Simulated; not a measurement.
# Ge2Sb2Te5 (P-3m1): band gap by G0W0 on PBE

How far does one-shot GW move the PBE gap of Ge2Sb2Te5 (P-3m1)?

Method: PBE, then G0W0 on it, plane waves, PAW.

### Step 1. Starting point

Symmetry: P-3m1, No. 164, trigonal system. The conventional cell has a = 4.294 Å, b = 4.294 Å, c = 17.101 Å, α = 90.00°, β = 90.00°, γ = 120.00°. Ge has 6 Te at 3.00 to 3.04 Å nearest. Nearest to Sb lie 6 Te at 3.01 to 3.20 Å. Te has 6 Ge at 3.04 Å nearest. Nearest to Te lie 3 Ge at 3.00 Å and 3 Sb at 3.20 Å. Nearest to Te lie 3 Sb at 3.01 Å. Farther neighbours and most contacts between anions are not listed.

Coordinates:

```cif
data_structure
_symmetry_space_group_name_H-M 'P-3m1'
_symmetry_Int_Tables_number 164
_cell_length_a 4.2941
_cell_length_b 4.2941
_cell_length_c 17.1013
_cell_angle_alpha 90.000
_cell_angle_beta 90.000
_cell_angle_gamma 120.000
_cell_volume 273.09
loop_
_atom_site_label
_atom_site_type_symbol
_atom_site_symmetry_multiplicity
_atom_site_Wyckoff_symbol
_atom_site_fract_x
_atom_site_fract_y
_atom_site_fract_z
_atom_site_occupancy
Ge1 Ge 2 d 0.33333 0.66667 0.89711 1
Sb1 Sb 2 c 0.00000 0.00000 0.67993 1
Te1 Te 1 a 0.00000 0.00000 0.00000 1
Te2 Te 2 d 0.66667 0.33333 0.79846 1
Te3 Te 2 d 0.33333 0.66667 0.58011 1
```

The cell and positions are those that the Materials Project relaxed with its own functionals (PBE, PBE+U or r2SCAN), kept fixed. At the settings of the band run the largest force is still 0.07 eV/Å. Spin-orbit coupling is left out unless a step names it.

### Step 2. Bands along the symmetry lines

Levels along a band path and on the mesh show where this functional puts the band edges.

This step: DFT, PBE, plane waves, PAW; PAW set soft_1.

input.yaml

```yaml
crystal:
  lattice:
    - [4.2940644248, 0.0, 0.0]
    - [-2.1470322124, 3.7187688774, 0.0]
    - [0.0, 0.0, 17.101346]
  atoms:
    - { symbol: Ge, position: [0.33333333, 0.66666667, 0.897105] }
    - { symbol: Ge, position: [0.66666667, 0.33333333, 0.102895] }
    - { symbol: Sb, position: [0.0, 0.0, 0.679932] }
    - { symbol: Sb, position: [0.0, 0.0, 0.320068] }
    - { symbol: Te, position: [0.0, 0.0, 0.0] }
    - { symbol: Te, position: [0.66666667, 0.33333333, 0.798458] }
    - { symbol: Te, position: [0.33333333, 0.66666667, 0.201542] }
    - { symbol: Te, position: [0.33333333, 0.66666667, 0.580108] }
    - { symbol: Te, position: [0.66666667, 0.33333333, 0.419892] }
kpoints:
  mp_grid: { grid: [6, 6, 2] }
  band_path:
    path:
      - [[0.0, 0.0, 0.0], [0.5, 0.0, 0.0], [0.33333333, 0.33333333, 0.0], [0.0, 0.0, 0.0], [0.0, 0.0, 0.5], [0.5, 0.0, 0.5], [0.33333333, 0.33333333, 0.5], [0.0, 0.0, 0.5]]
      - [[0.5, 0.0, 0.5], [0.5, 0.0, 0.0]]
      - [[0.33333333, 0.33333333, 0.5], [0.33333333, 0.33333333, 0.0]]
    npoints: 10
hamiltonian:
  xc: pbe
  pseudopotentials: { kind: paw, paw: { folder: soft_1 } }
scf:
  occupations: { method: fermi_dirac, width: 0.02 }
  n_extra_bands: 7
output:
  eigenvalues: true
  forces: true
  stress: true
  write_density: true
  write_potential: true
  elf: true
  volumetric_format: npy
```

Launch:

```
> dft run input.yaml --threads 3 --pin off --max-ram 92160MiB --backend cuda --events-out ev --progress --plain --runs-dir out --devices 1 --max-vram 13GiB
```

Numbers of over 12 decimals in the logs are rounded to 6 here.

The program printed:

```text
scf.n_extra_bands = 7 over 69 filled bands (N_el = 138.0): the run solves 76 bands
GPUs: using 1 of 1 available (devices: 1).
Engine: dft, x86_64-unknown-linux-gnu
Pseudopotentials: kind: paw
Pseudopotential: Ge, paw, valence charge 14, recommended cutoff 420 eV (normal), soft_1/Ge.paw
Pseudopotential: Sb, paw, valence charge 15, recommended cutoff 420 eV (normal), soft_1/Sb.paw
Pseudopotential: Te, paw, valence charge 16, recommended cutoff 420 eV (normal), soft_1/Te.paw
Functional definition: PBE
  parameter kappa = 0.804
  parameter beta = 0.066725
  exchange = pbe_x(kappa = kappa, mu = beta*pi^2/3)
  correlation = pbe_c(beta = beta)
device memory: the entry about to start is reckoned to put 5.8 GiB on a device that reports 48.6 GiB free (of which the cap on the GPU budget leaves the run 13.0 GiB)
GPU FFT provider: cuFFT
GPU libraries: cuBLAS 13.8.2, cuFFT 12.4.0, cuSOLVER 12.3.4
Crystal: 9 atoms, lattice volume = 273.085 Å³
Basis set: ecut = 420 eV, 5295 PW (Γ), exchange–correlation on 60×60×240 points (8 copies of the dense FFT grid, shifted against one another)
Bands: 76, of which v1, the nominal top of the filled ones, is band 69 counted from 1 (68 counted from 0)
Symmetry: 12 space group operations
Space group: P-3m1 (ITA 164), of the structure as read, at distance tolerance 6.5e-5 Å
k-points: 14 of 72
Non-local potential: Ge, projectors of the file, l = 0: 2, l = 1: 2, l = 2: 3, l = 3: 1
Non-local potential: Sb, projectors of the file, l = 0: 2, l = 1: 2, l = 2: 2, l = 3: 1
Non-local potential: Te, projectors of the file, l = 0: 2, l = 1: 2, l = 2: 2, l = 3: 1
PAW form: soft (Blöchl's): semilocal exchange-correlation on the pseudo side does not see the compensation charge
PAW one-centre angular grid: Ge, 590 points (default); XC on 64 Gauss nodes
PAW one-centre angular grid: Sb, 590 points (default); XC on 64 Gauss nodes
PAW one-centre angular grid: Te, 590 points (default); XC on 64 Gauss nodes
Initial density: superposition of atomic densities (chi_scale 0.1, normalization cell, long waves kept (reshape's long-wave potential 0.31 eV rms))
Initial wavefunctions: pseudopotential atomic-orbital guess
GPU buffer pool allocated for 108000 grid points (all kernels)
GPU transforms: local potential and band sums: pruned to the plane-wave sphere, on 30×30×120
Functional: x = pbe(κ = 0.804, μ = 0.219515), c = pbe(β = 0.066725)
SCF iter   1: F=—  HF=-56460.917310 eV  |F-HF|=—  |Δ(HF+E_count)|=         —  Δρ=1.54e-2  dr2=1.06e1  ethr=3.10e-3  ⟨swp⟩=6.1  Hψ=4099  notcnv=0
preconditioner: auto → Resta (q_TF=auto, 2.435 Å⁻¹)  ε∞=5.7  [insulator: Δε(μ)=0.115 eV  Ē_g=7.144 eV  σ=0.020 eV  W_gap=0.88  n_scr=66 (ndim 8)  ℏωp=15.6 eV  f_vac=0.005  D(μ)=0.21/eV (n_scr^D=2)  ε∞_Penn≈5.7]
SCF iter   2: F=—  HF=-56460.332153 eV  |F-HF|=—  |Δ(HF+E_count)|=   5.85e-1  Δρ=7.92e-3  dr2=1.94e-1  ethr=3.10e-3  ⟨swp⟩=2.9  Hψ=1379  notcnv=0  defer=17
SCF iter   3: F=—  HF=-56460.333812 eV  |F-HF|=—  |Δ(HF+E_count)|=   1.66e-3  Δρ=4.63e-3  dr2=6.37e-2  ethr=1.41e-4  ⟨swp⟩=2.1  Hψ=1202  notcnv=0  defer=17
SCF iter   4: F=—  HF=-56460.337335 eV  |F-HF|=—  |Δ(HF+E_count)|=   3.52e-3  Δρ=5.41e-4  dr2=1.02e-3  ethr=4.62e-5  ⟨swp⟩=3.0  Hψ=1489  notcnv=0  defer=17
SCF iter   5: F=—  HF=-56460.337495 eV  |F-HF|=—  |Δ(HF+E_count)|=   1.60e-4  Δρ=2.16e-4  dr2=1.90e-4  ethr=7.41e-7  ⟨swp⟩=3.1  Hψ=2041  notcnv=0  defer=17
SCF iter   6: F=—  HF=-56460.337723 eV  |F-HF|=—  |Δ(HF+E_count)|=   2.27e-4  Δρ=1.00e-4  dr2=5.12e-5  ethr=1.37e-7  ⟨swp⟩=2.0  Hψ=1523  notcnv=0  defer=17
SCF iter   7: F=—  HF=-56460.338305 eV  |F-HF|=—  |Δ(HF+E_count)|=   5.82e-4  Δρ=3.52e-5  dr2=5.66e-6  ethr=3.71e-8  ⟨swp⟩=2.0  Hψ=1542  notcnv=0  defer=17
SCF iter   8: F=—  HF=-56460.338311 eV  |F-HF|=—  |Δ(HF+E_count)|=   5.92e-6  Δρ=9.27e-6  dr2=3.91e-7  ethr=4.10e-9  ⟨swp⟩=2.0  Hψ=1526  notcnv=0  defer=17
SCF iter   9: F=-56460.338311 eV  HF=-56460.338311 eV  |F-HF|=4.48e-8  |Δ(HF+E_count)|=   4.39e-7  Δρ=2.83e-6  dr2=2.57e-8  ethr=7.25e-11  ⟨swp⟩=18.0  Hψ=12327  notcnv=0
SCF 1 converged in 9 iterations: F = -56460.338311 eV  dr2 = 2.57e-8
  Residual-converged pass: ⟨swp⟩=1.0  Hψ=1120  notcnv=0  max |occ|·‖R‖ = 7.0e-9 eV (tolerance 1.0e-8 eV)  dr2=2.57e-8  dr2_onsite=6.43e-9  max |Δocc| = 2.2e-15
  greatest PAW one-centre occupation: 0.998 electrons in one spin orbital (limit 2), on the Ge atom at site 1 (counted from 0), in its partial waves of l = 2
device memory: the entry about to start is reckoned to put 4.8 GiB on a device that reports 48.6 GiB free (of which the cap on the GPU budget leaves the run 13.0 GiB)
NSCF: frozen V_eff on 93 k-points
SCF converged after 9 iterations
Free energy (F): -56460.338311 eV
Harris-Foulkes:  -56460.338311 eV  (|F-HF|=4.48e-8)
Internal energy: -56460.338297 eV  (E = F + TS)
E sigma→0 (E₀):  -56460.338304 eV
Entropy (-TS):   -0.000014 eV (-0.002 meV/atom)
Fermi energy:    9.361968 eV
--- Per-component energies (eV) ---
  E_band       = -1932.639499
  E_kinetic    = 1362.093959
  E_local      = -15942.031723  (includes V_loc(G=0)·N_el)
  E_nonlocal   = 1527.973942
  E_hartree    = 7589.463423
  E_xc         = -953.676374
  E_vxc        = -820.572297  (∫ρ·V_xc dr)
  E_paw        = -36448.528067  (= ΣΔE_a)
  E_vpaw       = -3239.033799  (= ΣTr[D̂ρ^β])
  E_aug_tail   = 0.000745  (compensation charges beyond the density's cutoff)
  E_ewald      = -13595.634202
  E_smearing   = -0.000014  (= −TS)
  E_closure    = 0.000000  (closes the sum)
  Σ components = -56460.338311   (vs F -56460.338311, Δ=0.00e0)
--- Forces (eV/Å), atoms counted from 1 ---
  atom   1  Ge    -0.00000000     0.00000000     0.07311753
  atom   2  Ge     0.00000000    -0.00000000    -0.07311753
  atom   3  Sb     0.00000000     0.00000000     0.05146025
  atom   4  Sb     0.00000000    -0.00000000    -0.05146025
  atom   5  Te     0.00000000     0.00000000     0.00000000
  atom   6  Te    -0.00000000    -0.00000000     0.06338797
  atom   7  Te     0.00000000     0.00000000    -0.06338797
  atom   8  Te     0.00000000    -0.00000000     0.07279266
  atom   9  Te     0.00000000     0.00000000    -0.07279266
  max |Σ_I F_I| component: 1.39e-17 eV/Å
--- Stress (GPa, compression-positive) ---
        0.306611      -0.000000       0.000000
       -0.000000       0.306611      -0.000000
        0.000000      -0.000000       0.366307
  P = ⅓ Tr σ = 0.3265 GPa (3.265 kbar)
--- Band table (eV; the first three rows and the last of 14) ---
  k-point 0: bands = [... 65 lower, 7.9659, 8.0896, 8.4004, 9.2324, 9.5072, 9.5072, 9.5544, 10.1499, ... 3 higher]
  k-point 1: bands = [... 65 lower, 7.8852, 7.8852, 8.5331, 9.0949, 9.7323, 9.7323, 9.8016, 9.8016, ... 3 higher]
  k-point 2: bands = [... 65 lower, 7.9100, 8.1680, 8.5684, 9.0034, 9.7843, 9.8263, 10.3526, 10.4307, ... 3 higher]
  k-point 13: bands = [... 65 lower, 7.5118, 7.8807, 7.8807, 7.9617, 10.7754, 10.7754, 10.9429, 10.9429, ... 3 higher]
```

The job ended after 13 s (1 × NVIDIA H100 80GB HBM3 (shared by 6 runs) with 3 threads of AMD EPYC 7R13 (Zen 3), shared host; peak memory 1.1 GiB; 14 s of CPU time).

Numbers from this step:

```
pressure             : 0.3265 GPa
filled bands         : 69
gap                  : 0.2540 eV
valence top at       : Γ
conduction bottom at : k = (0.067, 0.067, 0.000)
least direct gap     : 0.2749 eV
```

Over mesh and path the gap is 0.254 eV, from k = Γ to k = (0.067, 0.067, 0.000). The least direct gap found is 0.275 eV, at k = Γ.

The electronic bands at the labelled points (eV, zero at the top of the highest nominally filled band):

```
    point  band 66  band 67  band 68  band 69  band 70  band 71  band 72  band 73
        Γ    -1.27    -1.14    -0.83     0.00     0.27     0.27     0.32     0.92
  halfway    -1.55    -1.18    -0.68    -0.51     0.71     0.79     0.97     1.58
        M    -1.62    -1.53    -1.31    -0.82     0.46     0.96     1.03     1.27
  halfway    -1.70    -1.41    -1.09    -0.80     0.56     0.99     1.16     1.78
        K    -2.33    -0.77    -0.77    -0.67     0.70     0.70     0.94     2.67
  halfway    -1.53    -1.00    -0.61    -0.47     0.57     0.85     0.88     1.55
        Γ    -1.27    -1.14    -0.83     0.00     0.27     0.27     0.32     0.92
  halfway    -1.30    -1.26    -0.76    -0.08     0.34     0.34     0.44     0.78
        A    -1.35    -1.35    -0.70    -0.14     0.50     0.50     0.57     0.57
  halfway    -1.36    -1.17    -1.07    -0.43     0.77     0.87     1.24     1.33
        L    -2.08    -1.81    -1.29    -0.56     0.34     0.56     1.56     1.60
  halfway    -2.18    -1.58    -0.75    -0.75     0.65     0.89     1.61     1.63
        H    -1.72    -1.35    -1.35    -1.27     1.54     1.54     1.71     1.71
  halfway    -1.50    -1.10    -0.93    -0.77     0.99     1.02     1.36     1.41
        A    -1.35    -1.35    -0.70    -0.14     0.50     0.50     0.57     0.57
jump to L    -2.08    -1.81    -1.29    -0.56     0.34     0.56     1.56     1.60
  halfway    -1.92    -1.41    -1.40    -0.76     0.59     0.73     0.89     1.52
        M    -1.62    -1.53    -1.31    -0.82     0.46     0.96     1.03     1.27
jump to H    -1.72    -1.35    -1.35    -1.27     1.54     1.54     1.71     1.71
  halfway    -2.07    -1.04    -1.04    -0.92     1.01     1.01     1.22     2.27
        K    -2.33    -0.77    -0.77    -0.67     0.70     0.70     0.94     2.67
```

Valence density in the ac plane at fractional y = 0.000, with atoms of Sb and Te within 0.2 Å of it. It is the smooth field of the valence electrons, not physical close to the nuclei.

Ten steps, logarithmic in the rise over the least value, from '_' (0 e/Å³) to '@' (13 e/Å³), each cell a mean:
```
%%##++--::..____....::--**%%
--::::................::::--
________..............______
________....::::::....______
______....::::::::....______
..............::............
**++--::..............::==**
@@@@**--::..______..::==##@@
##**==::............::--++**
..........::::::::..........
________....::::......______
____________......__________
__________..........________
______......::::::....______
::::::......::::::......::::
%%##++--::..........::--**%%
@@%%**--::..______..::==##@@
====::::..............::--==
............::::::..........
________..::::::::....______
________....::::......______
............................
====--::..............::--==
@@%%**--::..______..::==##@@
```
Columns run along a (4.3 Å), rows up along c (17.1 Å). Atoms in or near the plane, at fractional coordinates: Sb at (0.00, 0.68), Sb at (0.00, 0.32), Te at (0.00, 0.00).

ELF in the ac plane at fractional y = 0.000, with atoms of Sb and Te within 0.2 Å of it. It is the smooth field of the valence electrons, not physical close to the nuclei.

Ten even steps from '_' (0.01) to '@' (0.64), each cell a mean:
```
::--**%%@@++::..::**@@%%++::
%%%%%%##++==========++##%%%%
--::..::--==****++==::..::::
______::==**%%%%##**--..____
____..==##@@@@@@@@%%**--..__
++======++##@@@@%%##++======
==++****++--------==++****++
....==****--....::==****--__
--==++******++**********++==
======++##@@@@@@@@%%##++====
____..==##%%@@@@@@%%**--..__
______..::--====--::..______
______..--++++**++==::..____
....::==##@@@@@@@@@@**--....
++++++**##%%%%%%%%%%**++++++
::--++****++======++****==::
....==****--....::==****--..
********====++++++==++******
----::==**%%@@@@@@%%++--::--
____..--**@@@@@@@@%%++::____
______..--++####**++--..____
++==--::--==++**++==::--==++
##%%%%%%**==------==##%%%%##
....++%%@@++::..--##@@##--..
```
Columns run along a (4.3 Å), rows up along c (17.1 Å). Atoms in or near the plane, at fractional coordinates: Sb at (0.00, 0.68), Sb at (0.00, 0.32), Te at (0.00, 0.00).

[end of part 1 of 3]

[Paths, hosts, dates, memory and timing lines, banners, echoed tables and standing remarks are left out of the program output.]

[Logs are printed without paths, hosts, clocks, repeated set-up lines and the standing remarks that a program may print on its own settings, such as how far it seeks lower states.]

[Runs of the session that timed out or met a known fault of the program may be left out.]

[Cells called generated may have been cut or substituted from an entry of the Crystallography Open Database or the Materials Project.]

[Hosts, paths, dates, database ids (printed as entryN), source tags and the programs' standing remarks are cut or masked in the printed files.]

[Where an RPA ε∞ is given, it is that of the G0W0 mesh and is not shown converged in it. Names of k-points follow the symmetry that the program found, which can be lower than the space group named. Band edges on a path are those of the sampled points; other points can move an edge, and change direct to indirect where valleys lie close.]

[Hybrid gaps are those of their k-mesh and are not shown converged in it.]
